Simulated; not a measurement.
## (9,0) carbon nanotube bundle (180 atoms): a reference run and its variants

The cell holds 180 atoms: 180 C. Cell: a = 10.347 Å, b = 10.347 Å, c = 20.892 Å, α = 90.0°, β = 90.0°, γ = 120.0°. It derives from C (graphene). Graphene sheet (a = 2.46 Å) rolled into a (9,0) tube of diameter 7.05 Å, 5 periods, hexagonal bundle with 3.3 Å between walls; minimised with a classical potential (one cell length free).

Geometry: as built.

Reference run: Kohn-Sham DFT, PBE+D3(BJ), PAW (set soft_2), plane waves, cutoff 420 eV, k-mesh 2×2×1, gaussian smearing of 0.025 eV.

```
r.m.s. force component : 0.2905 eV/Å
pressure               : 11.31 GPa
SCF cycles             : 7
time                   : 43 s on 8 threads of Intel Xeon Platinum 8488C (Sapphire Rapids), shared host
```

**Question.** The same geometry is run again with each of these changes. How far do the results move, and how long does each run take?
- JTH PAW set (780 eV)
- support functions low
- k-mesh 3×3×2
- support functions medium
- cutoff 350 eV
- Γ point alone

Differences are against the plane-wave reference (Kohn-Sham DFT, PBE+D3(BJ), PAW (set soft_2), plane waves), whose r.m.s. force component is 0.290 eV/Å. Energies are set beside the reference only for runs with its functional, potentials and electron count. The program adds a Pulay correction for the finite basis to its stress, so pressure follows the cutoff otherwise than in a code without one. Times are for 8 threads of Intel Xeon Platinum 8488C (Sapphire Rapids), shared host. The reference's time includes the DOS and grids, which some other runs skip.

```csv
run,"Δ force, r.m.s. (meV/Å)",share of r.m.s. force (%),Δ energy (meV/atom),Δ pressure (GPa),cycles,time,host memory (GiB)
reference,-,-,-,-,7,43 s,9.3
JTH PAW set (780 eV),5.01,1.73,-,-0.315,10,2 min,14
support functions low,0.822,0.283,-3.80,-0.0177,14,2.5 min,3.5
k-mesh 3×3×2,121,41.7,-4.03,-0.0427,7,2 min,11
support functions medium,0.796,0.274,-3.80,-0.0175,15,2.6 min,3.6
cutoff 350 eV,3.46,1.19,26.2,0.111,7,35 s,7.3
Γ point alone,224,77.0,-2.81,-0.0645,7,17 s,2.9
```

The change to JTH PAW set (780 eV) moves the forces by 5.0 meV/Å r.m.s. (1.7 %). Among numerical settings the force difference runs from 0.80 meV/Å (support functions medium) to 224 meV/Å (Γ point alone). The tighter setting k-mesh 3×3×2 moves forces by 42 %, so the reference isn't converged in that respect. At 180 atoms the fastest of the runs at a preset level, support functions low, takes roughly 3.5 times the time of plane waves (whose run also made extra analyses, so the like-for-like ratio is larger), in 14 SCF cycles against 7. Differences between support functions and plane waves include what basis error the plane-wave run still has. 

[Logs are printed without paths, hosts, clocks, repeated set-up lines and the standing remarks that a program may print on its own settings, such as how far it seeks lower states.]

[Hosts, paths, dates, database ids (printed as entryN), source tags and the programs' standing remarks are cut or masked in the printed files.]
